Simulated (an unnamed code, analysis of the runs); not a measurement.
## Scatterers in a linear Co chain

Wanted: T(E), conductance and thermopower of the chain with each of a few defects.

Calculated with the unnamed code; DFT PBEsol, plane waves, PAW; relaxation of a chain's period, in the first sound run; inputs show where later runs differ.

This is a report of a sequence of runs, with most program output left out.

In doubt: warnings of the run leave room for a lower electronic state (step 4), so energies may not be the lowest and differences between runs may mislead.

**1. Set-up**

The cell holds 1 atom: 1 Co. Its edges and angles: a = 7.500 Å, b = 7.500 Å, c = 2.344 Å, α = 90.0°, β = 90.0°, γ = 90.0°. Vacuum lies along a and b. The structure's axis is c.

**2. Relaxing the period**

Band widths follow the bond lengths, so the chain is relaxed first. The atoms and the third cell vector are free; the box across stays fixed as vacuum. Moments are seeded so that a magnetic state can form if it lies lower. A Fermi-Dirac smearing is set since the result may be a metal. The pressure printed is a third of the stress's trace over the whole box, vacuum included; only the stress along the axis is relaxed.

input.yaml

```yaml
crystal:
  lattice:
    - [7.5, 0.0, 0.0]
    - [0.0, 7.5, 0.0]
    - [0.0, 0.0, 2.3436]
  atoms:
    - { symbol: Co, position: [0.5, 0.5, 0.0], spin: 2.0 }
magnetization:
  spin_polarized: true
kpoints:
  mp_grid: { grid: [1, 1, 35] }
scf:
  occupations: { method: fermi_dirac, width: 0.05 }
hamiltonian:
  xc: pbesol
relax:
  cell: { fix: [a, b, alpha, beta, gamma] }
  max_steps: 60
```

The run is started by

```
dft run input.yaml --threads 4 --pin off --max-ram 8192MiB --backend cpu --events-out ev --progress --plain --runs-dir out
```

Run time: 9.3 s. Hardware: 4 threads of Intel Xeon 6975P-C (Granite Rapids), shared host; peak memory 0.47 GiB; 26 s of CPU time.

Step by step:

```
step  energy less that of the first step (eV)  largest force component (eV/Å)  pressure (GPa)  volume (Å³)
   1                                   0.0000                          0.0000           -1.01       131.83
   2                                  -0.0501                          0.0000           -0.74       128.45
   3                                  -0.1169                          0.0000           -0.48       122.02
   4                                  -0.1003                          0.0000            0.70       115.59
   5                                  -0.1267                          0.0000           -0.15       119.85
   6                                  -0.1270                          0.0000           -0.08       119.43
  7*                                  -0.1260                          0.0000           -0.08       119.43
```

Relaxation steps marked * repeat the geometry before them on a plane-wave basis chosen anew for their cell, so energy and pressure can jump there. Relaxation step 4 was tried and not accepted.

| cell as run | before | after | change |
| --- | --- | --- | --- |
| c (Å) | 2.344 | 2.123 | -9.4 % |

The relaxed structure:

```xyz
1
Lattice="7.5000 0.0000 0.0000 0.0000 7.5000 0.0000 0.0000 0.0000 2.1231" Properties=species:S:1:pos:R:3
Co    3.7500    3.7500    0.0000
```

This step gave:

- energy at zero smearing: -5089.3750 eV
- total moment: 2.199 μB
- absolute moment: 2.224 μB
- cell length along the wire: 2.123 Å

Site moment by atom:

| atom | site moment (μB) |
| --- | --- |
| Co1 | 2.02 |

The cell's length comes to 2.123 Å with an absolute moment of 2.22 μB a cell.

**3. Bands of the perfect wire**

This step: DFT PBEsol, plane waves, PAW; channels and complex bands of a perfect chain (unnamed code).

At the relaxed period the Bloch states of the perfect chain are found at each energy: those that move forward count the open channels, and those that decay describe how a disturbance dies away inside the wire itself. An energy step of 0.035 eV is under the 0.039 eV that the program asks for its thermal average at 300 K.

input.yaml, the sections that differ from step 2:

```yaml
crystal:
  lattice:
    - [7.5, 0.0, 0.0]
    - [0.0, 7.5, 0.0]
    - [0.0, 0.0, 2.1231473401]
  atoms:
    - { symbol: Co, position: [0.5, 0.5, 0.0], spin: 2.02 }
kpoints:
  mp_grid: { grid: [1, 1, 38] }
output:
  transmission:
    e_range: [-2, 2]
    de: 0.035
    kmesh: [1, 1]
    reduced_basis: true
    leads: [[0, 0]]
# magnetization, scf, hamiltonian: as in step 2
# relax: removed
```

Wall time 14 s (4 threads); peak memory 0.49 GiB.

This step gave:

| Quantity | Value |
| --- | --- |
| energy at zero smearing | -5089.3744 eV |
| total moment | 2.207 μB |
| absolute moment | 2.230 μB |
| channels at the energy nearest the Fermi level, spin up | 1 |
| channels at the energy nearest the Fermi level, spin down | 6 |
| conductance of the lead as this run defines it | 3.500 G₀ |
| band gap | 0 eV |

Table of open channels of the lead by energy, zero at the Fermi level:

```csv
energy (eV),spin up,spin down
-2.00,6,1
-1.90,6,1
-1.79,4,3
-1.69,4,3
-1.58,4,3
-1.48,4,3
-1.37,4,3
-1.23,4,3
-1.12,4,4
-1.02,4,4
-0.92,4,4
-0.81,4,4
-0.70,3,4
-0.60,1,4
-0.49,1,4
-0.39,1,6
-0.28,1,6
-0.18,1,6
-0.07,1,6
-0.01,1,6
0.07,1,6
0.17,1,6
0.28,1,6
0.38,1,6
0.48,1,4
0.59,1,4
0.69,1,4
0.80,1,4
0.91,1,4
1.01,1,4
1.11,1,4
1.22,1,4
1.36,1,3
1.47,1,1
1.57,1,1
1.68,1,1
1.78,1,1
1.89,1,1
1.99,1,1
```

Spin up; the slowest values at each energy, most degenerate partners merged, listed up to 1.5 1/Å. Table of Im kz of the slowest decaying states by energy, zero at the Fermi level:

```
energy (eV)  decay 1 (Å⁻¹)  decay 2 (Å⁻¹)  decay 3 (Å⁻¹)  decay 4 (Å⁻¹)
     -2.000           1.27           1.31           1.45              -
     -1.790          0.167          0.177           1.25           1.29
     -1.615          0.483          0.486           1.24           1.27
     -1.405          0.666          0.668           1.22           1.25
     -1.195          0.792          0.794           1.20           1.23
     -0.985          0.889          0.890           1.18           1.20
     -0.810          0.956          0.957           1.17           1.18
     -0.600          0.112          0.218           1.02           1.03
     -0.390          0.204          0.329           1.08           1.08
     -0.215          0.247          0.397           1.11           1.12
     -0.005          0.282          0.463           1.08           1.10
      0.205          0.304          0.519           1.06           1.09
      0.415          0.316          0.567           1.03           1.07
      0.590          0.320          0.603           1.01           1.06
      0.800          0.317          0.641          0.978           1.04
      1.010          0.306          0.676          0.948           1.03
      1.185          0.291          0.702          0.922           1.02
      1.395          0.263          0.732          0.890           1.01
      1.605          0.223          0.759          0.857          0.997
      1.815          0.163          0.784          0.823          0.986
```

Spin down; the slowest values at each energy, most degenerate partners merged, listed up to 1.5 1/Å. Im kz of the slowest decaying states against energy, zero at the Fermi level:

```
energy (eV)  decay 1 (Å⁻¹)  decay 2 (Å⁻¹)  decay 3 (Å⁻¹)  decay 4 (Å⁻¹)
    -2.0000          0.236          0.553           1.05           1.07
    -1.7550          0.465          0.986          0.999           1.23
    -1.5100          0.353          0.911          0.923           1.20
    -1.2650          0.172          0.821          0.832           1.18
    -0.9850          0.691          0.701           1.15           1.22
    -0.7400          0.531          0.542           1.12           1.19
    -0.4950          0.240          0.260           1.09           1.16
    -0.2500           1.07           1.13           1.30           1.47
    -0.0050           1.04           1.10           1.27           1.45
     0.2400           1.02           1.07           1.24           1.43
     0.4850          0.230          0.236          0.989           1.04
     0.7650          0.549          0.551          0.960           1.00
     1.0100          0.698          0.699          0.935          0.967
     1.2550          0.807          0.808          0.912          0.931
     1.5000         0.0507          0.216          0.891          0.894
     1.7450          0.112          0.333          0.855          0.871
```

By hand: the program gives 4.8210 × 10^14 S/m² over the cell's cross-section of 56.25 Å² = 5.625 × 10^-19 m², so one cell conducts 2.712 × 10^-4 S. Divided by G0 = 2e²/h = 7.748 × 10^-5 S this is 3.50 G0, a resistance of 3.69 kΩ.

At the computed energy nearest the Fermi level there are 1 spin-up and 6 spin-down channels, and the thermal average gives 3.50 G₀.

**4. The open system, 14 atoms, defect abrupt collinear domain wall**

This step: DFT PBEsol, plane waves, PAW; transmission of a junction in a chain (unnamed code).

System of this step: linear Co chain, abrupt collinear domain wall. The cell holds 14 atoms: 14 Co. Its edges and angles: a = 7.500 Å, b = 7.500 Å, c = 29.724 Å, α = 90.0°, β = 90.0°, γ = 90.0°. Vacuum lies along a and b. The structure's axis is c.

The cell is now read as a scatterer between two semi-infinite leads, named by two sites one period apart. The scattering states in its self-consistent potential are matched to the leads' states at each energy. One point across is taken, as for a wire in vacuum.

input.yaml

```yaml
crystal:
  lattice:
    - [7.5, 0.0, 0.0]
    - [0.0, 7.5, 0.0]
    - [0.0, 0.0, 29.7240627608]
  atoms:
    - { symbol: Co, position: [0.5, 0.5, 0.0], spin: 2.02 }
    - { symbol: Co, position: [0.5, 0.5, 0.071428571], spin: 2.02 }
    - { symbol: Co, position: [0.5, 0.5, 0.142857143], spin: 2.02 }
    - { symbol: Co, position: [0.5, 0.5, 0.214285714], spin: 2.02 }
    - { symbol: Co, position: [0.5, 0.5, 0.285714286], spin: 2.02 }
    - { symbol: Co, position: [0.5, 0.5, 0.357142857], spin: 2.02 }
    - { symbol: Co, position: [0.5, 0.5, 0.428571429], spin: 2.02 }
    - { symbol: Co, position: [0.5, 0.5, 0.5], spin: -2.02 }
    - { symbol: Co, position: [0.5, 0.5, 0.571428571], spin: -2.02 }
    - { symbol: Co, position: [0.5, 0.5, 0.642857143], spin: -2.02 }
    - { symbol: Co, position: [0.5, 0.5, 0.714285714], spin: -2.02 }
    - { symbol: Co, position: [0.5, 0.5, 0.785714286], spin: -2.02 }
    - { symbol: Co, position: [0.5, 0.5, 0.857142857], spin: -2.02 }
    - { symbol: Co, position: [0.5, 0.5, 0.928571429], spin: -2.02 }
magnetization:
  spin_polarized: true
kpoints:
  mp_grid: { grid: [1, 1, 5] }
scf:
  occupations: { method: fermi_dirac, width: 0.05 }
hamiltonian:
  xc: pbesol
output:
  transmission:
    e_range: [-2, 2]
    de: 0.035
    kmesh: [1, 1]
    reduced_basis: true
    leads: [[2, 3], [9, 10]]
  write_potential: true
  write_density: true
  volumetric_format: npy
```

Wall time 12 min (4 threads); peak memory 6.4 GiB.

This step gave:

- energy at zero smearing: -71251.2047 eV
- absolute moment: 30.18 μB
- transmission at the energy nearest the Fermi level, spin up: 0.9928
- transmission at the energy nearest the Fermi level, spin down: 0.9924
- step of the lead's Hamiltonian: 16 meV
- conductance of the junction: 0.9926 G₀

Table of transmission by energy, zero at the Fermi level:

```
energy (eV)  spin up  spin down
     -2.000    0.980      0.981
     -1.895     1.45       1.46
     -1.790     2.29       2.29
     -1.685     2.45       2.45
     -1.615     2.48       2.48
     -1.580     2.48       2.48
     -1.510     2.47       2.47
     -1.405     2.42       2.42
     -1.300     2.36       2.36
     -1.195     2.46       2.47
     -1.090     2.71       2.70
     -0.985     2.63       2.62
     -0.915     2.51       2.51
     -0.810     1.95       1.95
     -0.705     1.44       1.43
     -0.600    0.992      0.993
     -0.495    0.992      0.993
     -0.390    0.993      0.993
     -0.285    0.993      0.993
     -0.215    0.993      0.993
     -0.110    0.993      0.992
     -0.005    0.993      0.992
      0.100    0.993      0.992
      0.205    0.993      0.992
      0.310    0.993      0.993
      0.415    0.993      0.993
      0.485    0.993      0.993
      0.590    0.993      0.993
      0.695    0.994      0.994
      0.800    0.994      0.994
      0.905    0.994      0.994
      1.010    0.994      0.994
      1.115    0.994      0.995
      1.185    0.995      0.995
      1.290    0.995      0.995
      1.395    0.995      0.995
      1.500    0.995      0.995
      1.605    0.995      0.995
      1.710    0.995      0.995
      1.815    0.995      0.995
      1.885    0.995      0.995
```

Open channels of the lead against energy, zero at the Fermi level:

```csv
energy (eV),spin up,spin down
-2.000,5,1
-1.895,5,3
-1.790,5,3
-1.685,5,3
-1.615,5,3
-1.510,5,3
-1.405,4,3
-1.300,4,3
-1.195,4,4
-1.090,4,4
-0.985,4,4
-0.915,4,4
-0.810,4,4
-0.705,3,5
-0.600,1,5
-0.495,1,5
-0.390,1,5
-0.285,1,5
-0.215,1,5
-0.110,1,5
-0.005,1,6
0.100,1,6
0.205,1,5
0.310,1,5
0.415,1,5
0.485,1,5
0.590,1,5
0.695,1,5
0.800,1,5
0.905,1,4
1.010,1,4
1.115,1,4
1.185,1,4
1.290,1,4
1.395,1,3
1.500,1,1
1.605,1,1
1.710,1,1
1.815,1,1
1.885,1,1
```

Site moment by atom:

```csv
atom,site moment (μB)
Co1,1.75
Co2,2.02
Co3,1.99
Co4,2.01
Co5,1.99
Co6,2.02
Co7,1.75
Co8,-1.75
Co9,-2.02
Co10,-1.99
Co11,-2.01
Co12,-1.99
Co13,-2.02
Co14,-1.75
```

By hand: the program gives 1.3673 × 10^14 S/m² over the cell's cross-section of 56.25 Å² = 5.625 × 10^-19 m², so one cell conducts 7.691 × 10^-5 S. Divided by G0 = 2e²/h = 7.748 × 10^-5 S this is 0.993 G0, a resistance of 13.0 kΩ.

The conductance is 0.993 G₀, with 1 spin-up and 6 spin-down channels open in the lead. The lead's Hamiltonian steps by 16.0 meV, which the program lets pass, though it counts in the error estimate.

**5. Landauer integrals, 14 atoms**

This step: Landauer integrals over the computed T(E), interpolated linearly between its energies (analysis of the runs above).

Conductance and thermopower are moments of T(E) over the thermal window; sliding the window along E stands for a gate that leaves T(E) rigid.

This step gave:

| Item | Value |
| --- | --- |
| conductance at 300 K, interpolated from T(E) | 0.9926 G₀ |
| thermopower at 300 K | -8.42e-5 μV/K |
| Lorenz number over L0 | 0.9994 |
| spin polarisation of the transmission | 0.02019 % |

T(E) held rigid; rough near sharp steps of T(E). The conductance at 300 K by shift of the leads' level:

```
shift of the leads' level (eV)  conductance at 300 K (G₀)
                         -1.65                       2.46
                         -1.55                       2.47
                         -1.45                       2.44
                         -1.40                       2.42
                         -1.30                       2.36
                         -1.20                       2.47
                         -1.10                       2.68
                         -1.05                       2.67
                         -0.95                       2.56
                         -0.85                       2.23
                         -0.75                       1.67
                         -0.65                       1.10
                         -0.60                       1.01
                         -0.50                      0.993
                         -0.40                      0.993
                         -0.30                      0.993
                         -0.20                      0.993
                         -0.15                      0.993
                         -0.05                      0.993
                          0.05                      0.993
                          0.15                      0.993
                          0.20                      0.993
                          0.30                      0.993
                          0.40                      0.993
                          0.50                      0.993
                          0.60                      0.993
                          0.65                      0.993
                          0.75                      0.994
                          0.85                      0.994
                          0.95                      0.994
                          1.05                      0.994
                          1.10                      0.994
                          1.20                      0.995
                          1.30                      0.995
                          1.40                      0.995
                          1.45                      0.995
                          1.55                      0.995
                          1.65                      0.995
```

T(E) held rigid; rough near sharp steps of T(E). Table of thermopower at 300 K by shift of the leads' level:

| shift of the leads' level (eV) | thermopower at 300 K (μV/K) |
| --- | --- |
| -1.65 | -1.57 |
| -1.55 | 0.362 |
| -1.40 | 1.54 |
| -1.30 | 0.572 |
| -1.20 | -7.47 |
| -1.10 | -1.50 |
| -0.95 | 5.44 |
| -0.85 | 16.4 |
| -0.75 | 25.5 |
| -0.65 | 22.3 |
| -0.50 | 0.267 |
| -0.40 | 8.1e-4 |
| -0.30 | -0.00140 |
| -0.15 | -1.3e-4 |
| -0.05 | 4.8e-5 |
| 0.05 | -4.7e-4 |
| 0.15 | -0.00210 |
| 0.30 | -0.00697 |
| 0.40 | -0.0113 |
| 0.50 | -0.0155 |
| 0.65 | -0.0195 |
| 0.75 | -0.0200 |
| 0.85 | -0.0188 |
| 0.95 | -0.0167 |
| 1.10 | -0.0127 |
| 1.20 | -0.00984 |
| 1.30 | -0.00608 |
| 1.40 | -0.00495 |
| 1.55 | -0.00680 |
| 1.65 | -0.00702 |

The two levels move by half the bias each and T(E) is held rigid. Current from the zero-bias T(E) against bias:

| bias (V) | current from the zero-bias T(E) (μA) |
| --- | --- |
| 0.000 | 0 |
| 0.100 | 7.69 |
| 0.200 | 15.4 |
| 0.300 | 23.1 |
| 0.400 | 30.8 |
| 0.500 | 38.5 |
| 0.600 | 46.1 |
| 0.700 | 53.8 |
| 0.800 | 61.5 |
| 0.900 | 69.2 |
| 1.000 | 76.9 |
| 1.100 | 84.6 |
| 1.200 | 92.3 |
| 1.300 | 100 |
| 1.400 | 109 |
| 1.500 | 118 |
| 1.600 | 129 |
| 1.700 | 141 |
| 1.800 | 154 |
| 1.900 | 168 |
| 2.000 | 182 |

By hand, Mott's formula: S = −(π²k²T/3e) d ln T/dE, and π²k²T/3e = 7.33 μV/K × eV at 300 K. The computed T is 1.99 at -0.075 eV and 1.99 at +0.065 eV (both spins added), so d ln T/dE ≈ 0 per eV and S ≈ 0 μV/K, against -8.4e-5 from the integrals.

The thermopower is -8.4e-5 μV/K. The Lorenz ratio is 1.00, where the Wiedemann-Franz law gives 1. Moving the level by up to 0.1 eV either way gives -0.0011 to 4.8e-5 μV/K.

(Continued in part 2 of 3.)

[Logs are printed without paths, hosts, clocks, repeated set-up lines and the standing remarks that a program may print on its own settings, such as how far it seeks lower states.]

[Hosts, paths, dates, database ids (printed as entryN), source tags and the programs' standing remarks are cut or masked in the printed files.]
